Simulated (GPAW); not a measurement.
```
! title: A Re chain with one bond drawn out by 0.6 Å: converging a transmission
! method: GPAW LCAO, PAW setups; Landauer transmission from Green's functions with principal layers (ASE), zero bias (and 1 further level or step)
! program: GPAW 26.7.0
! settings of one run: szp(dzp) basis, LDA, grid spacing 0.2 Å, smearing width 0.1 eV, energies (-2, 2, 0.05) eV, broadening 0.0001 eV, 1×1×3 SCF mesh, 10 k-points along the leads, period 11.25 Å, temperature 300 K, bias (0.1, 0.2, 0.5, 1, 1.5, 2) V, stretch 0.6 Å
! cost: 16 runs, 26 min in all on 1 thread of Intel Xeon Platinum 8488C (Sapphire Rapids), shared host (the runs of this entry)
! notes: The geometry was built from estimated bond lengths and not relaxed, so the numbers describe this model structure. The run had no spin polarisation, so a magnetic state, which chains and small molecules with open shells often have, wasn’t tested. Spin-orbit coupling is left out, which matters for the heavy atoms here. The currents use the zero-bias T(E) throughout, which holds only while the bias is small against the distance to the nearest feature.
! conductance at the base settings: 3.22 G₀
! range over the k-points along the junction cell (1 to 6): 3.22 to 3.23 G₀
! range over the energy step (0.0125 to 0.2 eV): 3.21 to 3.22 G₀
! range over the grid spacing (0.14 to 0.3 Å): 3.22 to 3.22 G₀
! range over the periods in a principal layer (3 to 6): 3.22 to 3.64 G₀
CELL_PARAMETERS angstrom
9.00000 0.00000 0.00000
0.00000 9.00000 0.00000
0.00000 0.00000 32.10000
ATOMIC_POSITIONS crystal
Re 0.50000 0.50000 0.03505
Re 0.50000 0.50000 0.10514
Re 0.50000 0.50000 0.17523
Re 0.50000 0.50000 0.24533
Re 0.50000 0.50000 0.31542
Re 0.50000 0.50000 0.38551
Re 0.50000 0.50000 0.45561
Re 0.50000 0.50000 0.54439
Re 0.50000 0.50000 0.61449
Re 0.50000 0.50000 0.68458
Re 0.50000 0.50000 0.75467
Re 0.50000 0.50000 0.82477
Re 0.50000 0.50000 0.89486
Re 0.50000 0.50000 0.96495
```

[Logs are printed without paths, hosts, clocks, repeated set-up lines and the standing remarks that a program may print on its own settings, such as how far it seeks lower states.]

[Hosts, paths, dates, database ids (printed as entryN), source tags and the programs' standing remarks are cut or masked in the printed files.]
